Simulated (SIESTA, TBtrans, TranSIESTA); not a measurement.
# Green-function transport: Pb chain with one bond drawn out by 0.3 Å, first of a series, part 2 of 5

How does the conductance change along a series of junctions, the first being Pb chain with one bond drawn out by 0.3 Å? The current runs along the third cell vector; the first and last atoms are layers of the leads.

SIESTA 5.4.2, TranSIESTA 5.4.2 and TBtrans 5.4.2; PBE, numerical atomic orbitals (DZP), PseudoDojo norm-conserving files converted to PSML; Green functions with half-infinite leads (the session's first sound run).

So far. Step 2 (Bulk run of the lead): SIESTA lists orbital radii in bohr. The longest on the lead's atoms, 7.64 bohr, is 4.04 Å, so two such orbitals overlap up to 8.09 Å; the nearest atoms of layers two apart are 11.60 Å apart. The projectors of the pseudopotentials let the Hamiltonian reach a little farther than the overlap. Step 3 (Self-consistent junction, 0 V, case stretch 0.3 Å): The open region is not held to a fixed charge; it ends 7.3e-4 electron under neutrality, which is small.

## Step 4: T(E) at 0 V, case stretch 0.3 Å

This step: PBE, numerical atomic orbitals (DZP), PseudoDojo norm-conserving files converted to PSML; open system by non-equilibrium Green functions (TBtrans 5.4.2).

With the Hamiltonian fixed, the transmission follows on an energy grid along the real axis; no further self-consistency is needed.

Input file TBT.fdf:

```
TS.Voltage 0 eV
%block TBT.k
  1 0 0 0.0
  0 1 0 0.0
  0 0 1 0.0
%endblock TBT.k
%block TBT.Contour.line
  from -2.0125 eV to 2.0125 eV
  delta 0.025 eV
  method mid-rule
%endblock TBT.Contour.line
TBT.T.Bulk true
TBT.DOS.Gf true
TBT.T.Eig 3
TBT.Elecs.Eta 0.0001 eV
TBT.DOS.A true
TBT.Current.Orb true
%include DEV.fdf
```

On the command line:

```sh
$ OMP_NUM_THREADS=1 mpirun -n 4 tbtrans TBT.fdf > s0.tbt0.out
```

What it wrote:

```text
[set-up: chosen lines alone; mixer, timer, moment and ruler lines and repeats of a warning are left out throughout]
                           *  WELCOME TO TBtrans  *
reinit: Reading from file TBT.fdf
reinit: System Label: DEV
tbt: Number of transport k-points = 1
tbt: Electronic temperature (reference)             =  300.0000 K
tbt: No applied bias
tbt:           >> Electrodes <<
tbt: >> Left
tbt:   Chemical shift                               =    0.000000 eV
tbt:   Electronic temperature                       =  300.000000 K
tbt:   Electrode self-energy imaginary Eta          =  0.1000E-03 eV
tbt: >> Right
tbt:   Chemical shift                               =    0.000000 eV
tbt:   Electronic temperature                       =  300.000000 K
tbt:   Electrode self-energy imaginary Eta          =  0.1000E-03 eV
ts:              >> TBtrans contour <<
 Left principal cell is perfect!
 Right principal cell is perfect!
Region (4): [A]-device
  [ 4 -- 7 ]
  [ 1 -- 3 ]
  [ 4 -- 5 ]
  [ 8 -- 10 ]
  [ 6 -- 7 ]
Region (3): [TRI] device region
tbt: [memory] sum of electrode and sparse: 739.125 kB
tbt: Estimated file size of DEV.TBT.nc: 2.966 MB
[...]
Currents (ensure entire Fermi function window):
Left -> Right, V [V] / I [A]:  0.00000     V /  0.00000     A
Left -> Right, V [V] / P [W]:  0.00000     V /  0.00000     W
```

Wall time 1.4 s (4 MPI ranks of Arm Neoverse V2, shared host); peak memory 0.18 GiB.

This step gave:

```yaml
transmission_at_the_fermi_level: 2.861
open_channels_of_the_lead: 2.999
conductance: 2.861 G₀
thermopower: 0.1324 μV/K
```

One spin. Table of transmission by energy, zero at the Fermi level:

energy (eV), transmission and a bar from the least value:
```
   -2.000       0.94 
   -1.800       0.95 
   -1.600       0.96 
   -1.400       0.97 
   -1.200       0.97 
   -1.000       0.97 #
   -0.800       0.97 #
   -0.600       2.14 ###################
   -0.400       2.76 ############################
   -0.200       2.85 ##############################
   -0.075       2.86 ##############################
    0.000       2.86 ##############################
    0.200       2.84 ##############################
    0.400       2.81 #############################
    0.600       2.77 #############################
    0.800       2.74 ############################
    1.000       2.72 ############################
    1.200       2.70 ###########################
    1.400       2.69 ###########################
    1.600       2.68 ###########################
    1.800       2.67 ###########################
    2.000       2.66 ###########################
```

Mulliken DOS an atom, one spin over height of the atomic layer and energy from the Fermi level.

Values in states/eV, 22 rows by 4 columns, each cell a mean:
```
0.56 0.46 0.46 0.56
0.51 0.47 0.47 0.51
0.45 0.48 0.48 0.45
0.41 0.49 0.49 0.41
0.37 0.51 0.51 0.37
0.35 0.54 0.54 0.35
0.33 0.56 0.56 0.33
0.34 0.59 0.59 0.34
0.37 0.63 0.63 0.37
0.43 0.68 0.68 0.43
0.51 0.74 0.74 0.51
0.62 0.83 0.83 0.62
0.81 0.99 0.99 0.81
1.18 1.26 1.26 1.18
1.14 1.02 1.02 1.14
0.08 0.10 0.10 0.08
0.08 0.10 0.10 0.08
0.08 0.11 0.11 0.08
0.08 0.11 0.11 0.08
0.09 0.12 0.12 0.09
0.09 0.13 0.13 0.09
0.10 0.14 0.14 0.10
```
Columns: height of the atomic layer (Å) from 10.2 to 19.1 (not evenly spaced); rows upwards: energy from the Fermi level (eV) from -2 to 2.

One spin. Table of open channels of the lead by energy, zero at the Fermi level:

energy (eV), open channels of the lead and a bar from the least value:
```
   -2.000       1.00 
   -1.800       1.00 
   -1.600       1.00 
   -1.400       1.00 
   -1.200       1.00 
   -1.000       1.00 
   -0.800       1.00 
   -0.600       3.00 ##############################
   -0.400       3.00 ##############################
   -0.200       3.00 ##############################
    0.000       3.00 ##############################
    0.200       3.00 ##############################
    0.400       3.00 ##############################
    0.600       3.00 ##############################
    0.800       3.00 ##############################
    1.000       3.00 ##############################
    1.200       3.00 ##############################
    1.400       3.00 ##############################
    1.600       3.00 ##############################
    1.800       3.00 ##############################
    2.000       3.00 ##############################
```

One spin; device region. Density of states, device against energy, zero at the Fermi level; read off at these points:

energy (eV), density of states, device (states/eV) and a bar:
```
    -2.00       0.50 #
    -1.80       0.44 
    -1.60       0.41 
    -1.40       0.39 
    -1.20       0.37 
    -1.00       0.36 
    -0.80       0.35 
    -0.62       6.31 ##############################
    -0.60       6.28 ##############################
    -0.40       4.31 ####################
    -0.20       3.23 ###############
     0.00       2.67 ############
     0.20       2.31 ##########
     0.40       2.06 #########
     0.60       1.90 ########
     0.80       1.80 #######
     1.00       1.76 #######
     1.20       1.77 #######
     1.40       1.81 #######
     1.60       1.88 ########
     1.80       1.97 ########
     2.00       2.09 #########
```

Table of eigenchannel transmission by energy, zero at the Fermi level:

```tsv
energy (eV)	channel 1	channel 2	channel 3
-2.000	0.937	2.0e-10	1.1e-11
-1.800	0.952	2.0e-10	1.1e-11
-1.600	0.960	1.9e-10	1.0e-11
-1.400	0.965	1.9e-10	9.4e-12
-1.200	0.969	1.9e-10	7.8e-12
-1.000	0.971	1.9e-10	1.4e-11
-0.800	0.973	1.3e-9	1.3e-9
-0.600	0.975	0.583	0.583
-0.400	0.976	0.891	0.891
-0.200	0.977	0.939	0.939
0.000	0.978	0.942	0.942
0.200	0.978	0.931	0.931
0.400	0.979	0.915	0.915
0.600	0.979	0.897	0.897
0.800	0.979	0.882	0.882
1.000	0.979	0.869	0.869
1.200	0.978	0.860	0.860
1.400	0.978	0.854	0.854
1.600	0.978	0.850	0.850
1.800	0.977	0.846	0.846
2.000	0.977	0.841	0.841
```

The conductance is 2.86 G0. The largest eigenchannels at the Fermi level pass 0.98, 0.94 and 0.94. By hand: With G0 = 2e²/h = 77.48 µS, G = 2.86 × 77.48 µS = 222 µS, a resistance of 4.51 kΩ. The shot noise follows from the channels: F = ΣT(1 − T)/ΣT = 0.131 / 2.86 = 0.046.

## Step 5: The open system under bias, case stretch 0.3 Å

This step: PBE, numerical atomic orbitals (DZP), PseudoDojo norm-conserving files converted to PSML; open system by non-equilibrium Green functions (TranSIESTA 5.4.2).

The lower lead's level is set to +0.25 eV and the upper one's to -0.25 eV. The run starts from the density of the voltage before, since a large jump in bias often fails to converge.

Input file DEV.fdf:

```
SystemLabel DEV
NumberOfAtoms 10
NumberOfSpecies 1
%block ChemicalSpeciesLabel
  1 82 Pb
%endblock ChemicalSpeciesLabel
LatticeConstant 1.0 Ang
%block LatticeVectors
  9.000000 0.000000 0.000000
  0.000000 9.000000 0.000000
  0.000000 0.000000 29.300000
%endblock LatticeVectors
AtomicCoordinatesFormat Ang
%block AtomicCoordinatesAndAtomicSpecies
  4.500000 4.500000 1.450000 1
  4.500000 4.500000 4.350000 1
  4.500000 4.500000 7.250000 1
  4.500000 4.500000 10.150000 1
  4.500000 4.500000 13.050000 1
  4.500000 4.500000 16.250000 1
  4.500000 4.500000 19.150000 1
  4.500000 4.500000 22.050000 1
  4.500000 4.500000 24.950000 1
  4.500000 4.500000 27.850000 1
%endblock AtomicCoordinatesAndAtomicSpecies
XC.Functional GGA
XC.Authors PBE
PAO.BasisSize DZP
PAO.EnergyShift 0.01 Ry
PAO.SplitNorm 0.15
Mesh.Cutoff 250 Ry
ElectronicTemperature 300 K
Spin non-polarized
MaxSCFIterations 120
SCF.MustConverge true
SCF.DM.Tolerance 0.002
SCF.H.Tolerance 0.03 eV
TS.SCF.DM.Tolerance 0.0001
TS.SCF.H.Tolerance 3.675e-04 Ry
SCF.Mixer.Method Pulay
SCF.Mixer.Weight 0.1
SCF.Mixer.History 4
WriteMullikenPop 1
%block kgrid.MonkhorstPack
  1 0 0 0.0
  0 1 0 0.0
  0 0 6 0.0
%endblock kgrid.MonkhorstPack
%block TS.Elecs
  Left
  Right
%endblock TS.Elecs
%block TS.Elec.Left
  HS ELEC.TSHS
  DM-init bulk
  chemical-potential Left
  semi-inf-direction -A3
  electrode-position 1
  bulk true
  Eta 0.0001 eV
  Out-of-core true
  tbt.Out-of-core false
%endblock TS.Elec.Left
%block TS.Elec.Right
  HS ELEC.TSHS
  DM-init bulk
  chemical-potential Right
  semi-inf-direction +A3
  electrode-position end -1
  bulk true
  Eta 0.0001 eV
  Out-of-core true
  tbt.Out-of-core false
%endblock TS.Elec.Right
%block TS.ChemPots
  Left
  Right
%endblock TS.ChemPots
%block TS.ChemPot.Left
  mu V/2
  contour.eq
    begin
      C-Left
      T-Left
    end
%endblock TS.ChemPot.Left
%block TS.Contour.C-Left
  part circle
  from -40.0 eV + V/2 to -10 kT + V/2
  points 25
  method g-legendre
%endblock TS.Contour.C-Left
%block TS.Contour.T-Left
  part tail
  from prev to inf
  points 10
  method g-fermi
%endblock TS.Contour.T-Left
%block TS.ChemPot.Right
  mu -V/2
  contour.eq
    begin
      C-Right
      T-Right
    end
%endblock TS.ChemPot.Right
%block TS.Contour.C-Right
  part circle
  from -40.0 eV - V/2 to -10 kT - V/2
  points 25
  method g-legendre
%endblock TS.Contour.C-Right
%block TS.Contour.T-Right
  part tail
  from prev to inf
  points 10
  method g-fermi
%endblock TS.Contour.T-Right
TS.Elecs.Neglect.Principal true
TS.Contours.Eq.Pole 2.5 eV
%block TS.Contours.nEq
  neq
%endblock TS.Contours.nEq
%block TS.Contour.nEq.neq
  part line
  from -|V|/2 - 5 kT to |V|/2 + 5 kT
  delta 0.02 eV
  method mid-rule
%endblock TS.Contour.nEq.neq
SaveElectrostaticPotential true
DM.UseSaveDM true
SolutionMethod transiesta
TS.Voltage 0.5 eV
TS.SCF.dQ.Converge false
TS.Contours.nEq.Eta 0.005 eV
```

On the command line:

```sh
$ OMP_NUM_THREADS=1 mpirun -n 4 siesta DEV.fdf > s0.scf0.5.out
```

What it wrote:

```text
[set-up: chosen lines alone; mixer, timer, moment and ruler lines and repeats of a warning are left out throughout]
                           *  WELCOME TO SIESTA  *
reinit: Reading from file DEV.fdf
reinit: System Label: DEV
Semicore shell(s) with 10 electrons included in the valence for Pb
# WARNING: This information might be incomplete!
siesta: System type = chain
initatomlists: Number of atoms, orbitals, and projectors:     10   180   180
redata: Spin configuration                          = none
redata: Mesh Cutoff                                 =   250.0000 Ry
redata: Max. number of SCF Iter                     =      120
Total number of electrons:   140.000000
siesta: k-grid: Number of k-points = 4
ts: Voltage                                         =    0.5000 Volts
ts: Electronic temperature                          =  300.000000 K
ts: Solution method                                 =    BTD
ts:           >> Electrodes <<
ts: >> Left
ts:   Semi-infinite direction for electrode         = negative wrt. E3
ts:   Chemical shift                                =    0.250000 eV
ts:   Electronic temperature                        =  300.000000 K
ts:   Bulk H, S in electrode region                 =    T
ts: >> Right
ts:   Semi-infinite direction for electrode         = positive wrt. E3
ts:   Chemical shift                                =   -0.250000 eV
ts:   Electronic temperature                        =  300.000000 K
ts:   Bulk H, S in electrode region                 =    T
ts:            >> Residual contour <<
ts:    Number of poles                              =   16
ts:    Number of poles                              =   16
ts:          >> Equilibrium contour <<
ts:         >> non-Equilibrium contour <<
 Left principal cell is perfect!
 Right principal cell is perfect!
Attempting to read DM, EDM from TSDE file... Succeeded...
                     *  WELCOME TO TRANSIESTA  *
InitMesh: MESH = 90 x 90 x 288 = 2332800
InitMesh: Mesh cutoff (required, used) =   250.000   267.025 Ry
[...]
transiesta: Charge distribution, target =    140.00000
Total charge                  [Q]  :    139.99921
Device                        [D]  :     55.08539
Left                          [E1] :    41.09254
Left                 / device [C1] :     0.91064
Right                         [E2] :    41.09254
Right                / device [C2] :     0.91064
Other                         [O]  :      0.90746
Excess charge                [dQ]  : -7.90728E-04
ts-q:         D        E1        C1        E2        C2         dQ
ts-q:    54.932    41.093     0.901    41.093     0.829 -0.245E+00
[...]
iscf     Eharris(eV)        E_KS(eV)     FreeEng(eV)     dDmax    Ef(eV) dHmax(eV)
ts-scf:    1   -22408.228598   -22410.157922   -22410.157922  0.134442 -3.842821  2.023190
ts-q:    55.565    41.093     0.878    41.093     1.002  0.537E+00
ts-scf:    2   -22415.859300   -22413.978207   -22413.978207  0.178455 -3.842821  4.326079
ts-q:    55.052    41.093     0.876    41.093     0.924 -0.559E-01
ts-scf:    3   -22408.336994   -22411.506638   -22411.506638  0.080118 -3.842821  0.705802
ts-q:    55.112    41.093     0.882    41.093     0.917  0.401E-02
ts-scf:    4   -22411.995263   -22411.760354   -22411.760354  0.012098 -3.842821  0.300243
ts-q:    55.111    41.093     0.872    41.093     0.919 -0.545E-02
ts-scf:    5   -22411.520470   -22411.640865   -22411.640865  0.016104 -3.842821  0.114205
ts-q:    55.102    41.093     0.868    41.093     0.924 -0.129E-01
ts-scf:    6   -22411.578442   -22411.610332   -22411.610332  0.007444 -3.842821  0.052411
ts-q:    55.107    41.093     0.866    41.093     0.926 -0.848E-02
ts-scf:    7   -22411.629842   -22411.619680   -22411.619680  0.003916 -3.842821  0.024310
ts-q:    55.107    41.093     0.866    41.093     0.925 -0.949E-02
ts-scf:    8   -22411.606605   -22411.613279   -22411.613279  0.000406 -3.842821  0.019453
ts-q:    55.106    41.093     0.866    41.093     0.926 -0.104E-01
ts-scf:    9   -22411.605303   -22411.609270   -22411.609270  0.000824 -3.842821  0.014059
ts-q:    55.106    41.093     0.866    41.093     0.926 -0.978E-02
ts-scf:   10   -22411.618998   -22411.614157   -22411.614157  0.000346 -3.842821  0.011675
ts-q:    55.106    41.093     0.866    41.093     0.926 -0.978E-02
ts-scf:   11   -22411.612704   -22411.613427   -22411.613427  0.001083 -3.842821  0.009366
ts-q:    55.105    41.093     0.866    41.093     0.926 -0.108E-01
ts-scf:   12   -22411.600536   -22411.607069   -22411.607069  0.000749 -3.842821  0.007707
ts-q:    55.106    41.093     0.866    41.093     0.926 -0.989E-02
ts-scf:   13   -22411.615296   -22411.611122   -22411.611122  0.000156 -3.842821  0.004115
ts-q:    55.106    41.093     0.865    41.093     0.926 -0.101E-01
ts-scf:   14   -22411.604738   -22411.607945   -22411.607945  0.000267 -3.842821  0.001374
ts-q:    55.106    41.093     0.865    41.093     0.926 -0.101E-01
ts-scf:   15   -22411.606598   -22411.607287   -22411.607287  0.000133 -3.842821  0.001533
ts-q:    55.106    41.093     0.865    41.093     0.926 -0.101E-01
ts-scf:   16   -22411.606949   -22411.607114   -22411.607114  0.000080 -3.842821  0.001042
SCF Convergence by DM+H criterion
max |DM_out - DM_in|         :     0.0000798261
max |H_out - H_in|      (eV) :     0.0010423095
     Q(TS) - Q(dev)          :    -0.0101403925
SCF cycle converged after 16 iterations
[...]
siesta: E_KS(eV) =           -19127.1330
[...]
Max    0.668770    constrained
[...]
Max    0.668770    constrained
[...]
transiesta: Charge distribution, target =    140.00000
Total charge                  [Q]  :    139.98986
Device                        [D]  :     55.10592
Left                          [E1] :    41.09254
Left                 / device [C1] :     0.86549
Right                         [E2] :    41.09254
Right                / device [C2] :     0.92591
Other                         [O]  :      0.90746
Excess charge                [dQ]  : -1.01404E-02
[...]
siesta: Final energy (eV):
siesta:  Band Struct. =   -2388.845008
siesta:       Kinetic =    9393.595470
siesta:       Hartree =   11730.898287
siesta:         Edftu =       0.000000
siesta:       Eso     =       0.000000
siesta:    Ext. field =       0.000000
siesta:         Exch. =   -5088.935441
siesta:         Corr. =    -340.176150
siesta:     Bulk bias =       0.000000
siesta:   Exch.-corr. =   -5429.111590
siesta:  Ion-electron =  -32168.104724
siesta:       Ion-ion =   -2654.410492
siesta:       Ekinion =       0.000000
siesta: D3 dispersion =       0.000000
siesta:         Total =  -19127.133050
ts:         E-dN  =      -0.146854
ts:     Band Stru =    -964.080941
ts:       Kinetic =    3760.524604
ts:      Ion-elec =  -29819.507922
ts:         Total =  -22411.607114
siesta:         Fermi =      -3.842821
siesta: Atomic forces (eV/Ang):
siesta:      1    0.000000   -0.000000   -0.201386
siesta:      2    0.000000   -0.000000   -0.016183
siesta:      3    0.000000    0.000000    0.268286
siesta:      4   -0.000000    0.000000    0.042803
siesta:      5    0.000000    0.000000    0.467472
siesta:      6   -0.000000   -0.000000   -0.668770
siesta:      7   -0.000000   -0.000000   -0.266137
siesta:      8    0.000000    0.000000    0.547617
siesta:      9    0.000000    0.000000   -0.026253
siesta:     10    0.000000    0.000000   -0.222320
siesta: ----------------------------------------
siesta:    Tot    0.000000    0.000000   -0.074873
[...]
WARNING: BASIS_ENTHALPY and BASIS_HARRIS_ENTHALPY files are deprecated. They will be removed in future releases.
[...]
Mulliken Atomic Populations:
Atom #   charge [q] valence [e]  Species
     1    -0.000000   14.000000  Pb
     2     0.000048   13.999952  Pb
     3     0.020936   13.979064  Pb
     4    -0.019737   14.019737  Pb
     5     0.003639   13.996361  Pb
     6     0.027155   13.972845  Pb
     7    -0.012676   14.012676  Pb
     8    -0.009333   14.009333  Pb
     9     0.000109   13.999891  Pb
    10     0.000000   14.000000  Pb
--------------------
 Total     0.010140
[...]
dhscf: Vacuum level (max, mean) =    0.251927   -0.027541 eV
[...]
Job completed
Job completed
```

Wall time 12 s (4 MPI ranks); peak memory 1 GiB.

Numbers from this step:

```yaml
excess_charge_of_the_open_region: -0.0101 e
```

Electrostatic, mean over the points within 1.5 Å of the atoms' projections. Potential energy less that at 0 V, bias 0.5 V against z:

```tsv
z (Å)	potential energy less that at 0 V, bias 0.5 V (eV)
0	0.250
1	0.237
2	0.223
3	0.209
4	0.196
5	0.187
6	0.187
7	0.216
8	0.218
9	0.0817
10	-0.00828
11	0.00681
12	0.0678
13	0.0701
14	0.0237
15	-0.0537
16	-0.100
17	-0.102
18	-0.0789
19	-0.0604
20	-0.122
21	-0.232
22	-0.248
23	-0.214
24	-0.205
25	-0.207
26	-0.214
27	-0.224
28	-0.235
29	-0.248
```

The open region is not held to a fixed charge; it ends 0.010 electron under neutrality, which is small. Over a third of the bias falls in the electrode layers or within 2 Å of them; a longer scattering region was not tried.

(Part 2 of 5 ends here.)

[Logs are printed without paths, hosts, clocks, repeated set-up lines and the standing remarks that a program may print on its own settings, such as how far it seeks lower states.]

[Hosts, paths, dates, database ids (printed as entryN), source tags and the programs' standing remarks are cut or masked in the printed files.]

[The hand estimate by Mott's formula is printed only where it lies within 25 % of the full integral.]
